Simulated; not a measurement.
Records of electronic-structure calculations.

### Fe in Ru(0001), 2x2: scattering by a point defect

The cell holds 64 atoms: 63 Ru and 1 Fe. Cell: a = 5.412 Å, b = 5.412 Å, c = 34.255 Å, α = 90.0°, β = 90.0°, γ = 120.0°. It derives from Ru. Regions: lead, 40 atoms (40 Ru); scattering region, 24 atoms (23 Ru and 1 Fe). The structure is stacked along c, and the current runs across the ab planes.

* method: plane-wave DFT, PBE, PAW files, collinear spin; relaxation with the lead's layers held; PAW set soft_1 (and 2 further levels or steps)
* program: unnamed code
* settings of one run: cutoff 420 eV, 5×5×1 k-mesh, Fermi-Dirac occupations, smearing width 0.1 eV, face Ru(0001), defect Fe, site substitutional, lateral cell 2x2, PAW set soft 1, starting moments on Fe, summing to 3 μB
* cost: 3 runs, 75 min in all on 4 threads of Arm Neoverse V1, shared host (the runs of this entry)
* notes: The run is spin-polarised, with a total moment of 1.16 μB a cell (absolute 2.60). The program’s warnings: symmetry narrowed by constraints. One magnetic start was tried, and the two spins conduct in parallel without mixing.
* share of channels that pass, rigid: 0.845
* area resistance, rigid: 0.0940 fΩ m²
* resistivity per at.% from the area resistance, times 3/4, rigid: 1.32 µΩ cm
* share of channels that pass, relaxed: 0.875
* area resistance, relaxed: 0.0684 fΩ m²
* resistivity per at.% from the area resistance, times 3/4, relaxed: 0.958 µΩ cm

The plane of defects adds 0.068 fΩ m². Scaled to one atomic per cent that is 1.3 µΩ cm as it stands and 0.96 with the factor 3/4 for isotropic scattering on a spherical Fermi surface. These are rough estimates of the dilute value, not bounds. One Fe in each 2x2 cell reflects 13 % of the lead's channels.

[Hosts, paths, dates, database ids (printed as entryN), source tags and the programs' standing remarks are cut or masked in the printed files.]
